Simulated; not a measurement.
# Screened interactions in Cs2IrCl6 (started from the K2PtCl6 type) (Fm-3m), part 2 of 3

Wanted: the parameters of a Hubbard-Kanamori model for Cs2IrCl6 (started from the K2PtCl6 type) (Fm-3m).

Non-magnetic LDA, then constrained RPA, plane waves, PAW.

So far: Set-up; LDA bands and orbital weights.

The structure was built from a prototype and need not be the compound's stable phase.

## 3. Constrained RPA: Ir t2g, bands v3 to v1, 2×2×2 mesh, medium accuracy

Constrained RPA screens the interaction with every transition except those inside the target bands, which a later many-body model would treat itself.

This step: constrained RPA on LDA, plane waves, PAW.

Contents of input.yaml:

```yaml
crystal:
  lattice:
    - [4.89616811, 0.0, 4.89616811]
    - [4.89616811, 4.89616811, 0.0]
    - [0.0, 4.89616811, 4.89616811]
  atoms:
    - { symbol: Cs, position: [0.25, 0.25, 0.25] }
    - { symbol: Cs, position: [0.75, 0.75, 0.75] }
    - { symbol: Ir, position: [0.0, 0.0, 0.0] }
    - { symbol: Cl, position: [0.2356019006, 0.2356019006, 0.7643980994] }
    - { symbol: Cl, position: [0.7643980994, 0.7643980994, 0.2356019006] }
    - { symbol: Cl, position: [0.2356019006, 0.7643980994, 0.2356019006] }
    - { symbol: Cl, position: [0.7643980994, 0.2356019006, 0.7643980994] }
    - { symbol: Cl, position: [0.7643980994, 0.2356019006, 0.2356019006] }
    - { symbol: Cl, position: [0.2356019006, 0.7643980994, 0.7643980994] }
kpoints:
  mp_grid: { grid: [4, 4, 4] }
hamiltonian:
  xc: lda
scf:
  occupations: { method: gaussian, width: 0.08 }
  n_extra_bands: 19
  max_iter: 150
  lower_state_search: "off"
output:
  crpa:
    kmesh: [2, 2, 2]
    target_bands: [v3, v1]
    projections: [{ species: Ir, l: d, shell: 5, orbitals: [dxz, dyz, dxy] }]
  local_orbitals:
    kmesh: [4, 4, 4]
    orbitals: [{ species: Ir, l: d, shell: 5, orbitals: [dxz, dyz, dxy] }]
    window: { bands: [v3, v1] }
    seedname: lo
```

The run is started by

```sh
$ dft run input.yaml --threads 4 --pin off --max-ram 14745MiB --backend cpu --events-out ev --progress --plain --runs-dir out
```

Numbers of over 12 decimals in the logs are rounded to 6 here.

The log of the run:

```text
[...]
Crystal: 9 atoms, lattice volume = 234.746 Å³
Basis set: ecut = 420 eV, 4621 PW (Γ)
Bands: 58, of which v1, the nominal top of the filled ones, is band 39 counted from 1 (38 counted from 0)
Symmetry: 48 space group operations
[...]
k-points: 8 of 64
[...]
SCF iter   1: F=—  HF=-28948.946376 eV  |F-HF|=—  |Δ(HF+E_count)|=         —  Δρ=6.30e-3  dr2=9.06e-2  ethr=1.77e-3  ⟨swp⟩=7.0  Hψ=2136  notcnv=0  defer=39
[...]
SCF iter   9: F=-28948.922264 eV  HF=-28948.922264 eV  |F-HF|=8.84e-9  |Δ(HF+E_count)|=   3.66e-9  Δρ=1.81e-6  dr2=1.10e-8  ethr=1.30e-10  ⟨swp⟩=14.2  Hψ=2067  notcnv=0
SCF 1 converged in 9 iterations: F = -28948.922264 eV  dr2 = 1.10e-8
[...]
NSCF: frozen V_eff on 11 k-points
[...]
cRPA screening: q 1/8
cRPA screening: q 2/8
cRPA screening: q 6/8 (q-point 4)
SCF converged after 9 iterations
Free energy (F): -28948.922264 eV
[...]
Internal energy: -28948.880572 eV  (E = F + TS)
E sigma→0 (E₀):  -28948.901418 eV
Entropy (-TS):   -0.041692 eV (-4.632 meV/atom)
Fermi energy:    4.831349 eV
[...]
--- Band table (eV; the first three rows and the last of 8) ---
  k-point 0: bands = [... 35 lower, 3.9114, 4.5984, 4.5984, 4.5984, 7.9001, 7.9001, 9.9936, 9.9936, ... 15 higher]
  k-point 1: bands = [... 35 lower, 3.7893, 4.5561, 4.6768, 4.6768, 7.7103, 7.7103, 10.5275, 10.5275, ... 15 higher]
  k-point 2: bands = [... 35 lower, 3.6187, 4.5028, 4.7279, 4.7279, 7.5581, 7.5581, 11.5212, 11.5212, ... 15 higher]
  k-point 7: bands = [... 35 lower, 3.5923, 4.6286, 4.6286, 4.9096, 7.0787, 7.6453, 11.9992, 12.0601, ... 15 higher]
--- cRPA (band scheme, projected local orbitals): target bands 37..39 (1-based), 3 Wannier function(s), 2×2×2 mesh, 78 bands' worth read of 83 solved, ecut_chi 136.0 eV, v(q+G=0) probe_charge, pair densities all_electron ---
  bands read: the sum over 78 bands ends inside a degenerate multiplet in 4 slots, whose members it reads at an even weight; the widest, k=0: bands 78 to 80 (counted from 1) at 1/3 each
  χ-basis size per q: N_G = 832..869
  window electrons = 5.0000, filled by tetrahedron_uncorrected; constrained ε̄⁻¹(q = 0, 0) head = 0.274407; min gauge Gram eig = 0.5064
  Kanamori averages over each shell's own Wannier functions (sites counted from 0, functions from 1):
    Site 2, 5D, 3 of 5 d orbitals (Wannier functions 1, 2, 3; wannier90's mr 2, 3, 5):
      screened: U = 2.7874 eV, U' = 2.2995 eV, J = 0.1739 eV
      screened, to within: U = 7.3e-3 eV, U' = 7.3e-3 eV, J = 4.8e-4 eV
      bare: V = 9.1111 eV, V' = 8.3358 eV, J = 0.2516 eV
  Hermiticity witness max|P − P†| over intra, direct and exchange elements: 8.88e-15 eV (screened), 1.97e-27 eV (bare)
  Reality witness max|Im| over intra, direct and exchange elements: 2.58e-19 eV (screened), 6.35e-19 eV (bare)
```

Run time: 24 s. Hardware: 4 threads of Arm Neoverse V1, shared host; peak memory 1.1 GiB.

This step gave:

```yaml
u: 2.787 eV
u_prime_inter_orbital: 2.300 eV
j: 0.1739 eV
bare_v: 9.111 eV
bare_j: 0.2516 eV
stated_bound_on_u: 0.007265 eV
u_over_bare_v: 0.3059
electrons_in_the_window: 5.000
head_of_the_constrained_inverse_dielectric_matrix: 0.2744
least_eigenvalue_of_the_projection_s_overlap: 0.5064
target_functions: 3
bands_in_the_sums: 78
r_m_s_miss_of_the_model_bands: 0.003044 eV
width_of_the_target_bands: 0.6849 eV
weight_of_the_projected_orbitals_in_the_window: 0.5262
```

On the Ir t2g shell, screening brings the on-site interaction from 9.1 eV down to U = 2.79 eV.

Kanamori averages over each shell's functions. Crpa shells, by row:

| site | element | shell | orbitals | U (eV) | U' (eV) | J (eV) | bare V (eV) | bare V' (eV) | bare J (eV) | bound on U (eV) |
| --- | --- | --- | --- | --- | --- | --- | --- | --- | --- | --- |
| 3 | Ir | 5D | 3 | 2.787 | 2.3 | 0.1739 | 9.111 | 8.336 | 0.2516 | 0.007265 |

Density-density elements U_iijj, eV. U matrix, by row:

| orbital | Ir3 dxz | Ir3 dyz | Ir3 dxy |
| --- | --- | --- | --- |
| Ir3 dxz | 2.787 | 2.3 | 2.3 |
| Ir3 dyz | 2.3 | 2.787 | 2.3 |
| Ir3 dxy | 2.3 | 2.3 | 2.787 |

Exchange elements U_ijji, eV. J matrix, by row:

| orbital | Ir3 dxz | Ir3 dyz | Ir3 dxy |
| --- | --- | --- | --- |
| Ir3 dxz | - | 0.174 | 0.174 |
| Ir3 dyz | 0.174 | - | 0.174 |
| Ir3 dxy | 0.174 | 0.174 | - |

Projected local orbitals of the target window. The electronic bands at the labelled points (eV, zero at the Fermi level; # counts the bands kept):

| point | #1 | #2 | #3 |
| --- | --- | --- | --- |
| Γ | -0.23 | -0.23 | -0.23 |
| halfway | -0.43 | -0.05 | -0.05 |
| X | -0.60 | 0.09 | 0.09 |
| halfway | -0.53 | 0.06 | 0.07 |
| U | -0.39 | -0.01 | 0.04 |
| jump to K | -0.39 | -0.01 | 0.04 |
| halfway | -0.24 | -0.14 | -0.14 |
| Γ | -0.23 | -0.23 | -0.23 |
| halfway | -0.28 | -0.15 | -0.15 |
| L | -0.33 | -0.10 | -0.10 |
| halfway | -0.24 | -0.16 | -0.01 |
| W | -0.20 | -0.20 | 0.08 |
| halfway | -0.47 | 0.01 | 0.08 |
| X | -0.60 | 0.09 | 0.09 |

The same for Kohn-Sham, solved directly:

| point | #1 | #2 | #3 |
| --- | --- | --- | --- |
| Γ | -0.23 | -0.23 | -0.23 |
| X | -0.60 | 0.09 | 0.09 |
| U | -0.39 | -0.02 | 0.04 |
| K | -0.39 | -0.02 | 0.04 |
| Γ | -0.23 | -0.23 | -0.23 |
| L | -0.33 | -0.10 | -0.10 |
| W | -0.20 | -0.20 | 0.08 |
| X | -0.60 | 0.09 | 0.09 |

The first set of electronic bands as a text plot (rows in eV):

```
    0.1 |         *******                                ********
    0.0 |        *      ***                             *     *
    0.0 |                * *                           *
    0.0 |       *         * *                         *      *
    0.0 |      *                                     *
   -0.1 |                  * **                     *       *
   -0.1 |    **                *               *****
   -0.1 |                   *   *            **    ***
   -0.2 |   *                *******        *         *    *
   -0.2 |  *                 **   ***     **           **
   -0.2 | *                    *    **   *             ****
   -0.2 |**                 *   *   *******           *
   -0.3 |  *                     ***       **       **     *
   -0.3 |                  *                 **    *
   -0.3 |   *                                  ****
   -0.4 |                                                   *
   -0.4 |    **           *
   -0.4 |                *                                   *
   -0.4 |      *
   -0.5 |               *
   -0.5 |       *
   -0.5 |        *     *                                      *
   -0.6 |         **
   -0.6 |           ***                                        **
         Γ           X  U|K            Γ         L        W     X
```

Onsite levels, by row:

| orbital | level less Fermi level (eV) |
| --- | --- |
| Ir3 dxz | -0.1513 |
| Ir3 dyz | -0.1513 |
| Ir3 dxy | -0.1513 |

Largest distinct elements between sites. Hoppings, by row:

| from | to | cell | distance (Å) | t (eV) |
| --- | --- | --- | --- | --- |
| Ir3 dxz | Ir3 dxz | 0 -1 1 | 6.924 | -0.063 |
| Ir3 dxy | Ir3 dxy | 0 1 -1 | 6.924 | 0.0207 |
| Ir3 dxy | Ir3 dxz | 1 -1 0 | 6.924 | -0.016 |
| Ir3 dxz | Ir3 dxz | 0 -2 2 | 13.85 | -0.0058 |
| Ir3 dyz | Ir3 dxz | 1 -2 1 | 11.99 | -0.0013 |
| Ir3 dyz | Ir3 dyz | -1 -1 1 | 9.792 | 0.0012 |
| Ir3 dxz | Ir3 dyz | 0 2 0 | 13.85 | 9.00e-4 |
| Ir3 dxy | Ir3 dxy | 0 -2 2 | 13.85 | 4.00e-4 |
| Ir3 dxy | Ir3 dxy | -1 2 -1 | 11.99 | 2.00e-4 |
| Ir3 dyz | Ir3 dyz | -1 -2 2 | 15.48 | 1.00e-4 |
| Ir3 dxz | Ir3 dxz | -3 1 1 | 16.96 | 1.00e-4 |
| Ir3 dxy | Ir3 dxy | 2 -2 -2 | 19.59 | 0 |

## 4. Constrained RPA: Ir d, bands v3 to c2, 2×2×2 mesh, medium accuracy

Changes to input.yaml since step 3:

```diff
@@ -27,8 +27,8 @@
     kmesh: [2, 2, 2]
-    target_bands: [v3, v1]
-    projections: [{ species: Ir, l: d, shell: 5, orbitals: [dxz, dyz, dxy] }]
+    target_bands: [v3, c2]
+    projections: [{ species: Ir, l: d, shell: 5 }]
   local_orbitals:
     kmesh: [4, 4, 4]
-    orbitals: [{ species: Ir, l: d, shell: 5, orbitals: [dxz, dyz, dxy] }]
-    window: { bands: [v3, v1] }
+    orbitals: [{ species: Ir, l: d, shell: 5 }]
+    window: { bands: [v3, c2] }
     seedname: lo
```

The log of the run:

```text
[...]
Crystal: 9 atoms, lattice volume = 234.746 Å³
Basis set: ecut = 420 eV, 4621 PW (Γ)
Bands: 58, of which v1, the nominal top of the filled ones, is band 39 counted from 1 (38 counted from 0)
Symmetry: 48 space group operations
[...]
k-points: 8 of 64
[...]
SCF iter   1: F=—  HF=-28948.946376 eV  |F-HF|=—  |Δ(HF+E_count)|=         —  Δρ=6.30e-3  dr2=9.06e-2  ethr=1.77e-3  ⟨swp⟩=7.0  Hψ=2136  notcnv=0  defer=39
[...]
SCF iter   9: F=-28948.922264 eV  HF=-28948.922264 eV  |F-HF|=8.84e-9  |Δ(HF+E_count)|=   3.66e-9  Δρ=1.81e-6  dr2=1.10e-8  ethr=1.30e-10  ⟨swp⟩=14.2  Hψ=2067  notcnv=0
SCF 1 converged in 9 iterations: F = -28948.922264 eV  dr2 = 1.10e-8
[...]
cRPA screening: q 1/8
cRPA screening: q 2/8
cRPA screening: q 6/8 (q-point 4)
SCF converged after 9 iterations
Free energy (F): -28948.922264 eV
[...]
Internal energy: -28948.880572 eV  (E = F + TS)
E sigma→0 (E₀):  -28948.901418 eV
Entropy (-TS):   -0.041692 eV (-4.632 meV/atom)
Fermi energy:    4.831349 eV
[...]
--- Band table (eV; the first three rows and the last of 8) ---
  k-point 0: bands = [... 35 lower, 3.9114, 4.5984, 4.5984, 4.5984, 7.9001, 7.9001, 9.9936, 9.9936, ... 15 higher]
  k-point 1: bands = [... 35 lower, 3.7893, 4.5561, 4.6768, 4.6768, 7.7103, 7.7103, 10.5275, 10.5275, ... 15 higher]
  k-point 2: bands = [... 35 lower, 3.6187, 4.5028, 4.7279, 4.7279, 7.5581, 7.5581, 11.5212, 11.5212, ... 15 higher]
  k-point 7: bands = [... 35 lower, 3.5923, 4.6286, 4.6286, 4.9096, 7.0787, 7.6453, 11.9992, 12.0601, ... 15 higher]
[...]
χ-basis size per q: N_G = 832..869
[...]
Site 2, 5D, 5 of 5 d orbitals (Wannier functions 1, 2, 3, 4, 5; wannier90's mr 1, 2, 3, 4, 5):
      screened: U = 2.8021 eV, U' = 2.3528 eV, J = 0.1714 eV
      screened d-shell averages: U_bar = F0 = 2.4427 eV, J_bar = 0.2613 eV
      screened, to within: U = 6.6e-3 eV, U' = 6.6e-3 eV, J = 4.5e-4 eV
      screened d-shell averages, to within: U_bar = 5.6e-3 eV, J_bar = 7.0e-4 eV
      bare: V = 9.0274 eV, V' = 8.3086 eV, J = 0.2511 eV
      bare d-shell averages: V_bar = F0 = 8.4524 eV, J_bar = 0.3948 eV
[...]
```

Run time: 39 s. Hardware: 4 threads; peak memory 1.1 GiB; 2.4 min of CPU time.

This step gave:

```yaml
u: 2.802 eV
u_prime_inter_orbital: 2.353 eV
j: 0.1714 eV
bare_v: 9.027 eV
bare_j: 0.2511 eV
stated_bound_on_u: 0.006594 eV
u_over_bare_v: 0.3104
electrons_in_the_window: 5.000
head_of_the_constrained_inverse_dielectric_matrix: 0.2775
least_eigenvalue_of_the_projection_s_overlap: 0.4319
target_functions: 5
bands_in_the_sums: 82
r_m_s_miss_of_the_model_bands: 0.002381 eV
width_of_the_target_bands: 3.667 eV
weight_of_the_projected_orbitals_in_the_window: 0.4939
```

On the Ir d shell, screening brings the on-site interaction from 9.0 eV down to U = 2.80 eV.

Kanamori averages over each shell's functions. Crpa shells, by row:

| site | element | shell | orbitals | U (eV) | U' (eV) | J (eV) | bare V (eV) | bare V' (eV) | bare J (eV) | bound on U (eV) |
| --- | --- | --- | --- | --- | --- | --- | --- | --- | --- | --- |
| 3 | Ir | 5D | 5 | 2.802 | 2.353 | 0.1714 | 9.027 | 8.309 | 0.2511 | 0.006594 |

Density-density elements U_iijj, eV. U matrix, by row:

| orbital | Ir3 dz2 | Ir3 dxz | Ir3 dyz | Ir3 dx2-y2 | Ir3 dxy |
| --- | --- | --- | --- | --- | --- |
| Ir3 dz2 | 2.777 | 2.448 | 2.448 | 2.255 | 2.245 |
| Ir3 dxz | 2.448 | 2.819 | 2.33 | 2.313 | 2.33 |
| Ir3 dyz | 2.448 | 2.33 | 2.819 | 2.313 | 2.33 |
| Ir3 dx2-y2 | 2.255 | 2.313 | 2.313 | 2.777 | 2.516 |
| Ir3 dxy | 2.245 | 2.33 | 2.33 | 2.516 | 2.819 |

Exchange elements U_ijji, eV. J matrix, by row:

| orbital | Ir3 dz2 | Ir3 dxz | Ir3 dyz | Ir3 dx2-y2 | Ir3 dxy |
| --- | --- | --- | --- | --- | --- |
| Ir3 dz2 | - | 0.143 | 0.143 | 0.261 | 0.174 |
| Ir3 dxz | 0.143 | - | 0.177 | 0.164 | 0.177 |
| Ir3 dyz | 0.143 | 0.177 | - | 0.164 | 0.177 |
| Ir3 dx2-y2 | 0.261 | 0.164 | 0.164 | - | 0.133 |
| Ir3 dxy | 0.174 | 0.177 | 0.177 | 0.133 | - |

Projected local orbitals of the target window. Electronic bands along the path, in eV, zero at the Fermi level; # counts the bands kept:

| point | #1 | #2 | #3 | #4 | #5 |
| --- | --- | --- | --- | --- | --- |
| Γ | -0.23 | -0.23 | -0.23 | 3.07 | 3.07 |
| halfway | -0.43 | -0.05 | -0.05 | 2.50 | 3.06 |
| X | -0.60 | 0.09 | 0.09 | 1.95 | 3.06 |
| halfway | -0.53 | 0.06 | 0.07 | 2.02 | 3.01 |
| U | -0.39 | -0.01 | 0.04 | 2.20 | 2.89 |
| jump to K | -0.39 | -0.01 | 0.04 | 2.20 | 2.89 |
| halfway | -0.24 | -0.14 | -0.14 | 2.75 | 2.84 |
| Γ | -0.23 | -0.23 | -0.23 | 3.07 | 3.07 |
| halfway | -0.28 | -0.15 | -0.15 | 2.88 | 2.88 |
| L | -0.33 | -0.10 | -0.10 | 2.73 | 2.73 |
| halfway | -0.24 | -0.16 | -0.01 | 2.47 | 2.77 |
| W | -0.20 | -0.20 | 0.08 | 2.25 | 2.81 |
| halfway | -0.47 | 0.01 | 0.08 | 2.08 | 2.96 |
| X | -0.60 | 0.09 | 0.09 | 1.95 | 3.06 |

The same for Kohn-Sham, solved directly:

| point | #1 | #2 | #3 | #4 | #5 |
| --- | --- | --- | --- | --- | --- |
| Γ | -0.23 | -0.23 | -0.23 | 3.07 | 3.07 |
| X | -0.60 | 0.09 | 0.09 | 1.95 | 3.06 |
| U | -0.39 | -0.02 | 0.04 | 2.20 | 2.88 |
| K | -0.39 | -0.02 | 0.04 | 2.20 | 2.88 |
| Γ | -0.23 | -0.23 | -0.23 | 3.07 | 3.07 |
| L | -0.33 | -0.10 | -0.10 | 2.73 | 2.73 |
| W | -0.20 | -0.20 | 0.08 | 2.25 | 2.81 |
| X | -0.60 | 0.09 | 0.09 | 1.95 | 3.06 |

The first set of electronic bands as a text plot (rows in eV, shown from -0.6 to 2.7 only):

```
    2.7 |    **              ***                  ***
    2.5 |      *            *                        **
    2.4 |       *          *                           **
    2.2 |        *        *                              ****
    2.1 |         **    **                                   **
    2.0 |           ****                                       **
    1.8 |
    1.7 |
    1.5 |
    1.4 |
    1.3 |
    1.1 |
    1.0 |
    0.9 |
    0.7 |
    0.6 |
    0.4 |
    0.3 |
    0.2 |
    0.0 |       *************                        ************
   -0.1 |   ****           *********       *************   **
   -0.3 |****              *********************   *********
   -0.4 |    ***         **                     ***         **
   -0.5 |       *********                                     ***
         Γ           X  U|K            Γ         L        W     X
```

Onsite levels, by row:

| orbital | level less Fermi level (eV) |
| --- | --- |
| Ir3 dz2 | 2.672 |
| Ir3 dxz | -0.1498 |
| Ir3 dyz | -0.1498 |
| Ir3 dx2-y2 | 2.672 |
| Ir3 dxy | -0.1498 |

Largest distinct elements between sites. Hoppings, by row:

| from | to | cell | distance (Å) | t (eV) |
| --- | --- | --- | --- | --- |
| Ir3 dx2-y2 | Ir3 dx2-y2 | 0 -1 0 | 6.924 | 0.1037 |
| Ir3 dz2 | Ir3 dz2 | -1 0 0 | 6.924 | 0.0687 |
| Ir3 dxz | Ir3 dxz | 0 -1 1 | 6.924 | -0.0629 |
| Ir3 dz2 | Ir3 dx2-y2 | 1 0 0 | 6.924 | -0.0606 |
| Ir3 dz2 | Ir3 dz2 | 1 0 -1 | 6.924 | -0.0363 |
| Ir3 dxy | Ir3 dz2 | 0 1 0 | 6.924 | -0.0327 |
| Ir3 dyz | Ir3 dx2-y2 | -1 1 0 | 6.924 | 0.0283 |
| Ir3 dxy | Ir3 dxy | 0 -1 1 | 6.924 | 0.0206 |
| Ir3 dxz | Ir3 dxy | 1 -1 0 | 6.924 | -0.0163 |
| Ir3 dz2 | Ir3 dz2 | -1 1 -1 | 9.792 | -0.0104 |
| Ir3 dx2-y2 | Ir3 dx2-y2 | 1 1 -1 | 9.792 | -0.0081 |
| Ir3 dxz | Ir3 dxz | 0 2 -2 | 13.85 | -0.0054 |

(Part 2 of 3 ends here.)

[Paths, hosts, dates, memory and timing lines, banners, echoed tables and standing remarks are left out of the program output.]

[Logs are printed without paths, hosts, clocks, repeated set-up lines and the standing remarks that a program may print on its own settings, such as how far it seeks lower states.]

[Runs of the session that timed out or met a known fault of the program may be left out.]

[Hosts, paths, dates, database ids (printed as entryN), source tags and the programs' standing remarks are cut or masked in the printed files.]
